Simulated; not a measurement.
# ZrSeS monolayer, Janus: energy less the reference against strain, fitted and tested on a withheld row

System: ZrSeS monolayer, Janus, 1 Zr, 1 S and 1 Se in the cell.

Method: DFT PBEsol, scalar-relativistic, plane waves, PAW; PAW set soft_1. Settings shared by all rows: cutoff 420 eV. The width is clamped, so the contraction across the strain that a free sheet shows is left out. The starting cell was built on a prototype and not taken from a measurement. The PAW files were made for PBE; the program adapts parts of them to the functional of the run, but their partial waves stay those of PBE, an approximation that was not tested in this session. Only the zone centre was solved, so an instability at another wavevector cannot show here.

Energies are extrapolated to zero smearing, and E0 is that at rest; the cell is clamped and the atoms are relaxed.

The table, with one value held back:

| strain (%) | energy less the reference (meV/atom) |
| --- | --- |
| -3 | 8.30 |
| -2 | 3.64 |
| -1 | ? |
| 0 | 0.00 |
| 1 | 0.88 |
| 2 | 3.45 |
| 3 | 7.65 |
| 4 | 13.40 |
| 5 | 20.62 |

**Question.** What energy less the reference should the row at strain = -1 % hold? Fit a suitable law to the other rows.

**Law.** Counted from rest, the energy starts with the square of the strain, and a cubic term holds the first anharmonic part. In symbols, E = c2 x² + c3 x³, x in %, with energy less the reference in meV/atom.

**Fit.** Least squares on 7 rows gives c2 = 0.88596 and c3 = -0.012194.

```csv
strain (%),computed,fit,computed − fit
-3,8.30,8.303,-0.003
-2,3.64,3.641,-0.001
1,0.88,0.874,0.006
2,3.45,3.446,0.004
3,7.65,7.644,0.006
4,13.40,13.395,0.005
5,20.62,20.625,-0.005
```

The cubic term is negative, so stretching costs less than compression of the same size.

**Prediction.** At strain = -1 % the law predicts 0.898 meV/atom. The computed value is 0.90 meV/atom, within one unit of its last digit of the prediction. The row lies between fitted rows, so this is an interpolation. The miss is of the size of the rounding of the printed values.

Wall times in the study that this comes from, which may hold more runs than are used here (PBEsol, ZrSeS, 3 atoms, cutoff 420 eV), all on 4 threads of Arm Neoverse V1, shared host:

| run | k-mesh | runs | wall time |
| --- | --- | --- | --- |
| cell relaxation | 6×6×1 | 1 | 12 s |
| cell relaxation | 9×9×1 | 1 | 21 s |
| cell relaxation | 12×12×1 | 2 | 12 to 26 s each |
| DFPT phonons | 12×12×1 | 9 | 83 s to 2.3 min each |
| relaxation of atoms | 12×12×1 | 8 | 51 to 64 s each |

[Logs are printed without paths, hosts, clocks, repeated set-up lines and the standing remarks that a program may print on its own settings, such as how far it seeks lower states.]

[Hosts, paths, dates, database ids (printed as entryN), source tags and the programs' standing remarks are cut or masked in the printed files.]
